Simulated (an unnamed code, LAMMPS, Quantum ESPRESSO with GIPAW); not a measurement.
# From local structure to NMR parameters in Hf10O20

The model is an amorphous hafnia of 30 atoms, Hf10O20, relaxed by DFT.

```
Hf O
1.0
     5.79538   -0.28329    0.07675
    -0.28329    8.25546   -0.42963
     0.07675   -0.42963    8.11381
Hf O
10 20
Direct
  0.12594 0.02069 0.96475
  0.80949 0.40804 0.04066
  0.87181 0.34613 0.60498
  0.19422 0.69261 0.72147
  0.67801 0.99281 0.75999
  0.66649 0.65358 0.42558
  0.31579 0.36423 0.87255
  0.33265 0.35357 0.30257
  0.78283 0.04971 0.27551
  0.24165 0.71445 0.16523
  0.40586 0.13054 0.83604
  0.51635 0.78431 0.63786
  0.46728 0.49525 0.09790
  0.77949 0.99361 0.00681
  0.91108 0.61067 0.58511
  0.12521 0.26971 0.08734
  0.22254 0.43966 0.65886
  0.00952 0.89662 0.74206
  0.70705 0.09712 0.53925
  0.09067 0.93424 0.21016
  0.30878 0.59774 0.37576
  0.90643 0.59374 0.22600
  0.04182 0.24320 0.39528
  0.09366 0.56309 0.94294
  0.33268 0.82726 0.94532
  0.61275 0.23037 0.18494
  0.94667 0.22423 0.81581
  0.57439 0.84046 0.28251
  0.60535 0.40979 0.45910
  0.65278 0.43016 0.81833
```

Atoms are numbered through the whole cell, in this order.

```
atom  surroundings                                              further  mean bond (Å)
 Hf1         Hf[7]   next 9 Hf (an anion bridges three) (a shared edge)          2.164
 Hf2         Hf[7]  next 12 Hf (an anion bridges three) (a shared edge)          2.208
 Hf3         Hf[7]  next 10 Hf (an anion bridges three) (a shared edge)          2.161
 Hf4         Hf[6]   next 9 Hf (an anion bridges three) (a shared edge)          2.116
 Hf5         Hf[6]  next 11 Hf (an anion bridges three) (a shared edge)          2.136
 Hf6         Hf[6]   next 9 Hf (an anion bridges three) (a shared edge)          2.109
 Hf7         Hf[7]  next 10 Hf (an anion bridges three) (a shared edge)          2.152
 Hf8         Hf[6]  next 10 Hf (an anion bridges three) (a shared edge)          2.110
 Hf9         Hf[6]  next 10 Hf (an anion bridges three) (a shared edge)          2.141
Hf10         Hf[7]  next 10 Hf (an anion bridges three) (a shared edge)          2.196
```

Estimate the calculated NMR parameters of the sites listed (PBE; shieldings by GIPAW, field gradients by a separate PAW run).

σ_iso holds no macroscopic shape term. C_Q is for 177Hf.

| atom | σ_iso (ppm) | span (ppm) | C_Q (MHz) | η_Q |
| --- | --- | --- | --- | --- |
| Hf1 | 4743 | 973 | -2497.6 | 0.50 |
| Hf2 | 4893 | 993 | 1196.0 | 0.52 |
| Hf3 | 4980 | 850 | 693.7 | 0.91 |
| Hf4 | 4774 | 983 | 2598.5 | 0.91 |
| Hf5 | 4955 | 569 | 2128.7 | 0.52 |
| Hf6 | 4629 | 562 | -3268.0 | 0.69 |
| Hf7 | 4719 | 799 | 1138.5 | 0.24 |
| Hf8 | 4625 | 1306 | -2649.2 | 0.90 |
| Hf9 | 4744 | 921 | -1220.3 | 0.41 |
| Hf10 | 4979 | 583 | -2030.2 | 0.08 |

A cell this small, quenched at 50 K/ps, samples local units but gives no reliable shares of them. The swapped cations sit on sites inherited from the quenched model, so the network has not adjusted to them beyond a local relaxation. Spin-orbit coupling is missing, which matters for the heavy atoms and their light neighbours. The k mesh (2×2×2, shifted) is coarse and was not converged for this cell.

Wall times in the study that this comes from, which may hold more runs than are used here (PBE, HfO2, 30 atoms, k-mesh 2×2×2), on shared hosts:

| program | run | cutoff | hardware | wall time |
| --- | --- | --- | --- | --- |
| unnamed code | SCF and fields at the nuclei | 420 eV | 4 threads of Arm Neoverse V2 | 24 s |

Each time is that of one step. Some steps read the files of earlier runs, which need not all be listed here.

[Logs are printed without paths, hosts, clocks, repeated set-up lines and the standing remarks that a program may print on its own settings, such as how far it seeks lower states.]

[Hosts, paths, dates, database ids (printed as entryN), source tags and the programs' standing remarks are cut or masked in the printed files.]

[Where a shifted k mesh is named, it is that of the shielding runs; field gradients and relaxations by the unnamed code can have run on the unshifted mesh.]

[This study's Quantum ESPRESSO runs used a patched development version (8.0dev).]
